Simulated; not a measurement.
# From PBEsol to G0W0: AsP (buckled honeycomb monolayer), part 2 of 2

Aim: the quasiparticle gap of AsP (buckled honeycomb monolayer), starting from PBEsol.

PBEsol, then G0W0 on it, plane waves, PAW. Known limits of the many-body steps: finite bands, screening cutoff and k mesh; no spin-orbit coupling in G0W0; screening cutoff under 40 eV in some runs; crude mesh.

So far. Step 3 (Bands along the symmetry lines): Over mesh and path the gap is 1.678 eV, from k = Γ to k = (0.000, 0.333, 0.000). The least direct gap found is 2.149 eV, at k = (0.300, 0.000, 0.000). The program's warnings for this run: xc potential rough in thin density.

In doubt: masses and optical values from hybrid runs of this build are listed as unsure (in some of the runs), which bears on the screening that GW takes from such a start.

**4. One-shot GW**

G0W0 replaces the xc potential by a self-energy built once from the orbitals of the start. Levels are corrected in the window of bands that the input names, at points of the mesh.

This step: G0W0 on PBEsol, plane waves, PAW; PAW set soft_1.

input.yaml

```yaml
crystal:
  lattice:
    - [3.4011980971, 0.0, 0.0]
    - [-1.7005990485, 2.9455239554, 0.0]
    - [0.0, 0.0, 25.8]
  atoms:
    - { symbol: P, position: [0.3333333333, 0.6666666667, 0.4744223159] }
    - { symbol: As, position: [0.6666666667, 0.3333333333, 0.5255776841] }
  periodic: [true, true, false]
kpoints:
  mp_grid: { grid: [6, 6, 1] }
hamiltonian:
  xc: pbesol
  pseudopotentials: { kind: paw, paw: { folder: soft_1 }, xc_functional: pbe }
scf:
  occupations: { method: fixed }
  convergence: { dr2_threshold: 1.0e-10 }
gw:
  n_empty_bands: 501
  ecut_chi: 90.0
  qp_bands: [v2, c2]
  qp_kpoints: band_edges
  screening: { model: contour_deformation }
```

Command:

```
> dft run input.yaml --threads 4 --pin off --max-ram 17510MiB --backend cpu --events-out ev --progress --plain --runs-dir out
```

Numbers of over 12 decimals in the logs are rounded to 6 here.

The log of the run:

```text
[...]
Crystal: 2 atoms, lattice volume = 258.472 Å³
Basis set: ecut = 420 eV, 5091 PW (Γ)
Bands: 14, of which v1, the nominal top of the filled ones, is band 10 counted from 1 (9 counted from 0)
Symmetry: 6 space group operations
[...]
k-points: 7 of 36 (time reversal used)
[...]
SCF iter  12: F=-5552.786890 eV  HF=-5552.786890 eV  |F-HF|=2.27e-11  |Δ(HF+E_count)|=  5.37e-11  Δρ=3.11e-8  dr2=2.22e-11  ethr=1.00e-12  ⟨swp⟩=12.6  Hψ=680  notcnv=0
SCF 1 converged in 12 iterations: F = -5552.786890 eV  dr2 = 2.22e-11
[...]
G₀W₀ screening: q 1/7
[... further progress lines ...]
SCF converged after 12 iterations
Free energy (F): -5552.786890 eV
[...]
Internal energy: -5552.786890 eV  (E = F + TS)
E sigma→0 (E₀):  -5552.786890 eV
Fermi energy:    -5.702787 eV
[...]
--- Band table (eV; the first three rows and the last of 7) ---
  k-point 0: bands = [... 6 lower, -12.5692, -6.3483, -5.7028, -5.7028, -2.8130, -1.9221, -1.9221, -0.6891]
  k-point 1: bands = [... 6 lower, -12.4099, -8.1658, -6.4625, -6.1364, -3.1226, -1.1341 (-1.1341°), -0.8380, -0.1150]
  k-point 2: bands = [... 6 lower, -13.1472, -9.7482, -7.4391, -6.3118, -4.0253, -1.7660, -0.6995, 0.9998]
  k-point 6: bands = [... 6 lower, -15.2553, -10.7404, -7.7266, -7.6505, -3.7905, -0.7656, -0.6282, 2.5368]
  ° read free of the cell's end (the report's vacuum.weakly_bound_levels)
--- G₀W₀: contour deformation, 6 samples at zero and on the imaginary axis and 2 off it, 36 q-points, 501 empty bands' worth ---
  eigenvalues of the whole cell's RPA ε∞ on this k-mesh (on a slab, of 1 + 4πα/V) = 1.1409, 3.4809, 3.4809; static W/v taken at q = 0 is 0.510652
  gw.qp_kpoints: band_edges: 7 of 7 stored k-points solved, in 1 pass; an edge of the gap read off the rows below is read off those points alone
    ik  band        ε_KS         Σx   Σc(E_QP)       V_xc       Z   E_QP_lin       E_QP  E_QP is
     0     9     -5.7028   -16.5820     0.8662   -15.1834  0.7383    -6.2412    -6.2352  root
     0    10     -5.7028   -16.5820     0.8662   -15.1834  0.7383    -6.2412    -6.2352  root
     0    11     -2.8130    -9.8279    -4.0180   -14.5615  0.7476    -2.0836    -2.0975  root
     0    12     -1.9221    -9.3387    -4.2236   -14.2018  0.7129    -1.2726    -1.2827  root
     1     9     -6.4625   -16.4303     1.1078   -14.7706  0.7322    -7.0221    -7.0144  root
     1    10     -6.1364   -14.1416     1.4100   -11.9859  0.7205    -6.9001    -6.8821  root
     1    11     -3.1226    -9.0609    -3.7562   -13.4235  0.7380    -2.5053    -2.5161  root
     1    12     -1.1341    -9.4624    -4.5383   -14.6310  0.6970    -0.4938    -0.5039  root
     2     9     -7.4391   -16.5610     1.5402   -14.4357  0.7214    -8.0369    -8.0243  root
     2    10     -6.3118   -15.4330     1.3591   -13.4095  0.7174    -6.9898    -6.9762  root
     2    11     -4.0253    -8.2383    -3.3517   -12.0939  0.7496    -3.5157    -3.5213  root
     2    12     -1.7660    -6.7429    -4.0406   -11.2725  0.7317    -1.2662    -1.2770  root
     3     9     -7.8086   -16.6408     1.7047   -14.3359  0.7164    -8.4187    -8.4088  root
     3    10     -7.3118   -15.1891     1.6905   -12.8579  0.6984    -7.9737    -7.9525  root
     3    11     -3.7577    -8.3135    -3.6405   -12.4985  0.7484    -3.2061    -3.2132  root
     3    12     -2.4799    -7.3158    -3.5649   -11.3244  0.7295    -2.0356    -2.0363  root
     4     9     -8.2632   -15.9985     1.6927   -13.7386  0.7202    -8.8475    -8.8303  root
     4    10     -6.0052   -15.0486     1.3250   -13.0223  0.7217    -6.7206    -6.7065  root
     4    11     -2.6445    -8.3044    -3.6309   -12.4542  0.7311    -2.1229    -2.1257  root
     4    12     -1.8219    -8.6552    -4.1855   -13.4391  0.7130    -1.2129    -1.2234  root
     5     9     -8.7230   -15.9455     2.3191   -13.0082  0.6816    -9.3511    -9.3412  root
     5    10     -6.8185   -15.6671     1.5507   -13.4643  0.7103    -7.4871    -7.4705  root
     5    11     -2.9449    -7.7403    -3.5601   -11.7921  0.7355    -2.4454    -2.4533  root
     5    12     -1.9046    -7.8483    -4.0274   -12.4081  0.7267    -1.3601    -1.3723  root
     6     9     -7.7266   -16.0877     1.8849   -13.5692  0.7006    -8.3806    -8.3602  root
     6    10     -7.6505   -15.9848     2.0688   -13.2729  0.6828    -8.3089    -8.2936  root
     6    11     -3.7905    -7.4135    -3.3764   -11.2859  0.7439    -3.2888    -3.2945  root
     6    12     -0.7656    -7.2631    -4.2779   -12.0243  0.7250    -0.2699    -0.2823  root
```

Run time: 3.4 min. Hardware: 4 threads of Arm Neoverse V1, shared host; peak memory 4.3 GiB.

Numbers from this step:

```yaml
bands_summed: 511
plane_waves_in_the_screening_matrix: 513
q_points_in_the_mesh: 36
g0w0_gap_over_the_corrected_points: 2.714 eV
k_of_the_valence_top: 0, 0, 0
k_of_the_conduction_bottom: 0, 0.3333, 0
starting_gap_on_the_mesh: 1.678 eV
z_at_the_valence_top: 0.7383
z_at_the_conduction_bottom: 0.7496
least_direct_g0w0_gap_over_the_corrected_points: 3.455 eV
```

Over all 7 irreducible mesh points the G0W0 gap is 2.714 eV, from k = Γ to k = (0.000, 0.333, 0.000). The PBEsol gap of this run on the mesh is 1.678 eV. The two states that bound the G0W0 gap lie that far apart at the start, so the correction of the gap is 2.714 − 1.678 = +1.036 eV.

Labels follow the order of the start: v1 is the top filled band, c1 the lowest empty one; levels that stay degenerate share a row, the window can cut a multiplet, doubted levels are not marked in this list, bands outside the window were not corrected, and the list may be a part of the corrected levels. Levels before and after the correction, in eV, zero at the valence-band top of each column:

```csv
,conduction bottom,valence top
Kohn-Sham,1.68,0.00
G0W0,2.71,0.00
```

```csv
,level,occupation,energy (eV)
Kohn-Sham,Γ v2-v1,2,0.000
Kohn-Sham,Γ c1,0,2.890
Kohn-Sham,Γ c2,0,3.781
Kohn-Sham,(0 0.333 0) v2,2,-1.736
Kohn-Sham,(0 0.333 0) v1,2,-0.609
Kohn-Sham,(0 0.333 0) c1,0,1.678
Kohn-Sham,(0 0.333 0) c2,0,3.937
G0W0,Γ v2-v1,2,0.000
G0W0,Γ c1,0,4.138
G0W0,Γ c2,0,4.952
G0W0,(0 0.333 0) v2,2,-1.789
G0W0,(0 0.333 0) v1,2,-0.741
G0W0,(0 0.333 0) c1,0,2.714
G0W0,(0 0.333 0) c2,0,4.958
```

The parts of the quasiparticle energy for the two states that bound the G0W0 gap, in eV on the run's own scale (QP = start + Σx + Σc − Vxc, with Σc at the quasiparticle energy):

```csv
edge,k,band,start,Σx,Σc,Vxc,Z,QP
valence top,Γ,9,−5.703,−16.582,0.866,−15.183,0.738,−6.235
conduction bottom,"(0.000, 0.333, 0.000)",11,−4.025,−8.238,−3.352,−12.094,0.750,−3.521
```

**5. Spin-orbit coupling in PBEsol**

This run has two-component orbitals with spin-orbit coupling.

This step: DFT, PBEsol with spin-orbit coupling, plane waves, PAW; PAW set soft_1.

input.yaml

```yaml
crystal:
  lattice:
    - [3.4011980971, 0.0, 0.0]
    - [-1.7005990485, 2.9455239554, 0.0]
    - [0.0, 0.0, 25.8]
  atoms:
    - { symbol: P, position: [0.3333333333, 0.6666666667, 0.4744223159] }
    - { symbol: As, position: [0.6666666667, 0.3333333333, 0.5255776841] }
  periodic: [true, true, false]
kpoints:
  mp_grid: { grid: [9, 9, 1] }
  band_path:
    path:
      - [0, 0, 0]
      - [0.5, 0, 0]
      - [0.3333333333333, 0.3333333333333, 0]
      - [0, 0, 0]
    npoints: 10
hamiltonian:
  xc: pbesol
  pseudopotentials: { kind: paw_fr, paw: { folder: soft_1 }, xc_functional: pbe }
scf:
  occupations: { method: fixed }
  n_extra_bands: 8
magnetization:
  noncollinear: true
  spin_orbit: true
output:
  eigenvalues: true
  forces: true
  stress: true
  write_density: true
  write_potential: true
  elf: true
  volumetric_format: npy
```

The log of the run:

```text
[...]
non-collinear run that drives no moment, with spin-orbit: no starting moment large enough to seed its density (crystal.atoms[].spin), no starting occupations that ask for one, no magnetisation constraint and no magnetic field, so the semilocal B_xc is pinned to zero
Crystal: 2 atoms, lattice volume = 258.472 Å³
Basis set: ecut = 420 eV, 5091 PW (Γ), exchange–correlation on 48×48×360 points (8 copies of the dense FFT grid, shifted against one another)
Bands: 28, of which v1, the nominal top of the filled ones, is band 20 counted from 1 (19 counted from 0)
Symmetry: 6 space group operations + 6 with time reversal
[...]
k-points: 12 of 81 (time reversal used)
Projection manifold: j_resolved (fully-relativistic pseudo-atomic orbitals)
[...]
SCF iter  10: F=-5552.935067 eV  HF=-5552.935067 eV  |F-HF|=8.23e-9  |Δ(HF+E_count)|=   2.17e-8  Δρ=7.73e-7  dr2=8.99e-9  dr2_m=0.00e0 (ungated)  ethr=5.00e-10  |M|=0.00e0 ∫|m|=0.00e0 μB  |m|>n=0.0e0 m-floor=0.0e0 τ_xc=0.0e0  ⟨swp⟩=11.2  Hψ=2142  notcnv=0
SCF 1 converged in 10 iterations: F = -5552.935067 eV  dr2 = 8.99e-9
[...]
SCF converged after 10 iterations
Magnetization: |M| = 0.0000 μB,  M = (+0.0000, +0.0000, +0.0000) μB
Absolute magnetization: 0.0000 μB (∫|m|)
  site 0: m = (+0.0000, +0.0000, +0.0000) μB, |m| = 0.0000 μB  (R = 0.98 Å)
  site 1: m = (+0.0000, +0.0000, +0.0000) μB, |m| = 0.0000 μB  (R = 0.98 Å)
Free energy (F): -5552.935067 eV
[...]
Internal energy: -5552.935067 eV  (E = F + TS)
E sigma→0 (E₀):  -5552.935067 eV
Fermi energy:    -5.647749 eV
[...]
--- Forces (eV/Å), atoms counted from 1 ---
  atom   1  P      0.00000000     0.00000000     0.00089651
  atom   2  As    -0.00000000    -0.00000000    -0.00090496
  max |Σ_I F_I| component: 8.45e-6 eV/Å
--- 2D stress c σ (N/m, compression-positive) ---
        0.015410      -0.000000       0.000000
        0.000000       0.015410       0.000000
        0.000000       0.000000       0.000000
  P = ½ c Tr σ = 0.0154 N/m
--- Band table (eV; the first three rows and the last of 12) ---
  k-point 0: bands = [... 16 lower, -5.7812, -5.7812, -5.6477, -5.6477, -2.8290, -2.8290, -2.0084 (-2.0084°), -2.0084 (-2.0084°), ... 4 higher]
  k-point 1: bands = [... 16 lower, -6.2779, -6.2637, -6.0949, -6.0944, -2.6773, -2.6600, -1.5491 (-1.5491°), -1.4995 (-1.4995°), ... 4 higher]
  k-point 2: bands = [... 16 lower, -6.8541, -6.8481, -6.0713, -6.0419, -3.6201, -3.5925, -0.9301 (-0.9301°), -0.8812 (-0.8811°), ... 4 higher]
  k-point 11: bands = [... 16 lower, -7.7719, -7.7317, -7.6676, -7.6342, -3.8310, -3.7743, -0.8254, -0.7404, ... 4 higher]
  ° read free of the cell's end (the report's vacuum.weakly_bound_levels)
```

Elapsed: 16 s, on 4 threads; peak memory 0.99 GiB; 60 s of CPU time.

Numbers from this step:

* filled bands: 20
* gap: 1.588 eV
* valence top at: Γ
* conduction bottom at: k = (0.000, 0.333, 0.000)
* least direct gap: 2.101 eV
* cell height: 25.80 Å
* thickness between outer atoms: 1.320 Å
* ionisation potential (top face): 5.414 eV
* electron affinity (top face): 3.826 eV

Over mesh and path the gap is 1.588 eV, from k = Γ to k = (0.000, 0.333, 0.000). The least direct gap found is 2.101 eV, at k = (0.300, 0.000, 0.000). PBEsol+SOC against PBEsol: 1.588 − 1.678 = −0.090 eV. The runs also differ in mesh (6×6×1 and 9×9×1), so how much of this comes from spin-orbit coupling alone is not known.

**6. The runs together**

Each gap is the least one over the points named; times are wall times on shared hosts, not benchmarks. A G0W0 time includes the run's own self-consistent start. Rows marked * are further runs, not shown as steps, whose inputs differ from the G0W0 step on the same start in the columns given; solver thresholds can differ too.

```csv
level,mesh,"files, cutoff","bands summed, screening",points,gap (eV),valence top,conduction bottom,least direct gap (eV),time
PBEsol,6×6×1,"soft_1 PAW, 420 eV",-,mesh and path,1.678,Γ,"(0.000, 0.333, 0.000)",2.149,2.2 s
PBEsol+SOC,9×9×1,"soft_1 PAW, 420 eV",-,mesh and path,1.588,Γ,"(0.000, 0.333, 0.000)",2.101,16 s
G0W0@PBEsol*,6×6×1,"soft_1 PAW, 420 eV","92, 27 eV",all 7 irreducible mesh points,2.419,Γ,"(0.000, 0.333, 0.000)",3.310,12 s
G0W0@PBEsol*,6×6×1,"soft_1 PAW, 420 eV","242, 54 eV",all 7 irreducible mesh points,2.560,Γ,"(0.000, 0.333, 0.000)",3.371,46 s
G0W0@PBEsol,6×6×1,"soft_1 PAW, 420 eV","511, 90 eV",all 7 irreducible mesh points,2.714,Γ,"(0.000, 0.333, 0.000)",3.455,3.4 min
G0W0@PBEsol*,6×6×1,"soft_1 PAW, 420 eV","930, 135 eV",all 7 irreducible mesh points,2.775,Γ,"(0.000, 0.333, 0.000)",3.480,15 min
G0W0@PBEsol*,9×9×1,"soft_1 PAW, 420 eV","242, 54 eV",11 of 12 irreducible mesh points,2.623,Γ,"(0.000, 0.333, 0.000)",3.450,2.3 min
G0W0@PBEsol*,3×3×1,"soft_1 PAW, 420 eV","242, 54 eV",all 3 irreducible mesh points,2.188,Γ,"(0.000, 0.333, 0.000)",2.951,12 s
```

**7. What came out**

- PBEsol gap over mesh and path: 1.678 eV, from k = Γ to k = (0.000, 0.333, 0.000)
- G0W0@PBEsol gap over all 7 irreducible mesh points: 2.714 eV, from k = Γ to k = (0.000, 0.333, 0.000)
- PBEsol+SOC gap over mesh and path: 1.588 eV
- estimated limit in bands and cutoff, on this mesh: 2.849 eV
- GW settings: 6×6×1 mesh, 501 empty bands, screening to 90 eV, PAW set soft_1 files
- known limits: finite bands, screening cutoff and k mesh; no spin-orbit coupling in G0W0; screening cutoff under 40 eV in some runs; crude mesh

In words: Over all 7 irreducible mesh points the G0W0 gap is 2.714 eV, from k = Γ to k = (0.000, 0.333, 0.000). The PBEsol gap of this run on the mesh is 1.678 eV. The two states that bound the G0W0 gap lie that far apart at the start, so the correction of the gap is 2.714 − 1.678 = +1.036 eV. The valence state moves by −6.235 − (−5.703) = −0.532 eV and the conduction state by −3.521 − (−4.025) = +0.504 eV, on the run's own scale; with 92 bands the edge states move by +0.156 and +0.898 eV, so the split between the edges depends on the bands and cutoff. Both edges that PBEsol shows over mesh and path lie at k points where levels were corrected. Levels at other points were not corrected, so a lower G0W0 gap elsewhere in the zone is not ruled out. From 92 bands and 27 eV to 930 bands and 135 eV the gap moves by 2.775 − 2.419 = +0.356 eV (rung by rung 2.419, 2.560, 2.714, 2.775 eV); bands and screening cutoff rise together, so their parts are not told apart. A line in one over the bands through the two highest rungs gives 2.775 + (2.775 − 2.714) × 511 / (930 − 511) = 2.849 eV, and through the pair below 2.714 + (2.714 − 2.560) × 242 / (511 − 242) = 2.853 eV. The two agree within 0.03 eV and the same two states bound the gap in each rung, so 2.849 eV is taken as an estimate of the limit on this mesh. With the 9×9×1 mesh in place of the 6×6×1 mesh and all else as in the G0W0@PBEsol row with 242 bands, the gap differs by 2.623 − 2.560 = +0.063 eV, and that of the start by 1.681 − 1.678 = +0.003 eV. With the 3×3×1 mesh in place of the 6×6×1 mesh and all else as in the G0W0@PBEsol row with 242 bands, the gap differs by 2.188 − 2.560 = −0.372 eV, and that of the start by 1.635 − 1.678 = −0.043 eV. G0W0 on other starts in this series, not shown as steps and not all at these settings: 3.030 eV on HSE06 (6×6×1, soft_1 PAW, 242 bands, 54 eV). PBEsol+SOC against PBEsol: 1.588 − 1.678 = −0.090 eV. The runs also differ in mesh (6×6×1 and 9×9×1), so how much of this comes from spin-orbit coupling alone is not known. What spin-orbit coupling does to the G0W0 levels was not computed, so no sum with the G0W0 gap is formed. The G0W0 runs are scalar-relativistic. G0W0 is shown with one set of atomic data (soft_1 PAW), so the error from the files is not known here. A screening cutoff under 40 eV is crude: G0W0@PBEsol with 92 bands at 27 eV. The 3×3×1 mesh is crude for this cell: the images of its supercell lie only 10 Å apart.

[Paths, hosts, dates, memory and timing lines, banners, echoed tables and standing remarks are left out of the program output.]

[Logs are printed without paths, hosts, clocks, repeated set-up lines and the standing remarks that a program may print on its own settings, such as how far it seeks lower states.]

[Runs of the session that timed out or met a known fault of the program may be left out.]

[Cells called generated may have been cut or substituted from an entry of the Crystallography Open Database or the Materials Project.]

[Hosts, paths, dates, database ids (printed as entryN), source tags and the programs' standing remarks are cut or masked in the printed files.]
